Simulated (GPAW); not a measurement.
## Nb2CCl2 MXene monolayer: dipole along the normal against field, fitted and tested on a withheld row

System: Nb2CCl2 MXene monolayer, 2 Cl, 2 Nb and 1 C in the cell. Cell as run: a = 3.323, b = 3.323, c = 23.739 Å, angles 90.0, 90.0, 120.0°, 5 atoms. From the study “Nb2CCl2 MXene monolayer in an electric field”.

Method: GPAW, PAW setups; layer in a repeated cell with vacuum, relaxation of atoms and in-plane cell; induced dipole against applied field (GPAW 26.7.0). Settings shared by all rows: cutoff 500 eV. The layer's cell and atoms come from the relaxation; spin-orbit coupling and temperature are left out.

The table, with one value held back:

| field (V/Å) | dipole along the normal (e·Å) |
| --- | --- |
| -0.2 | -0.0760 |
| -0.1 | -0.0380 |
| -0.05 | -0.0190 |
| 0 | 0.0007 |
| 0.05 | 0.0190 |
| 0.1 | ? |
| 0.2 | 0.0760 |
| 0.3 | 0.1141 |

**Question.** Choose a law, fit it, and give the withheld dipole along the normal (field = 0.1 V/Å).

**Law.** In a weak field the induced dipole is proportional to the field, so the points should lie on a straight line whose intercept is the permanent dipole. In symbols, p = c0 + c1 F, with dipole along the normal in e·Å.

**Fit.** Least squares on 7 rows: the means are 0.0285714 for F and 0.0109714 for the value; the sums about the means are Sxx = 0.179286 and Sxy = 0.0681357. So c1 = Sxy/Sxx = 0.38004 and c0 = 0.0109714 − c1 × 0.0285714 = 1.1315e-4.

| field (V/Å) | computed | fit | computed − fit |
| --- | --- | --- | --- |
| -0.2 | -0.0760 | -0.07589 | -0.00011 |
| -0.1 | -0.0380 | -0.03789 | -0.00011 |
| -0.05 | -0.0190 | -0.01889 | -0.00011 |
| 0 | 0.0007 | 0.00011 | 0.00059 |
| 0.05 | 0.0190 | 0.01912 | -0.00012 |
| 0.2 | 0.0760 | 0.07612 | -0.00012 |
| 0.3 | 0.1141 | 0.11413 | -0.00003 |

The slope, 0.38 e Å²/V, is the response of the cell; times 14.40 eV Å it is a polarisability volume α of 5.47 Å³. Over the cell's area of 9.561 Å², 4πα/A = 7.19 Å, which in a slab model is d (1 − 1/ε).

**Prediction.** At field = 0.1 V/Å the law predicts 0.03812 e·Å. The computed value is 0.0380 e·Å, 0.00012 below the prediction (0.3 % of it). The row lies between fitted rows, so this is an interpolation. The miss is smaller than the rms residual of the fit, 0.00024.

Measured cost of this study's runs, whether or not they are used above (GPAW, whole script, PBE, Nb2CCl2, 5 atoms, k-mesh 12×12, cutoff 500 eV): 8 runs, 90 s to 6.4 min each, on 1 thread of Arm Neoverse V1, shared host.

[Hosts, paths, dates, database ids (printed as entryN), source tags and the programs' standing remarks are cut or masked in the printed files.]
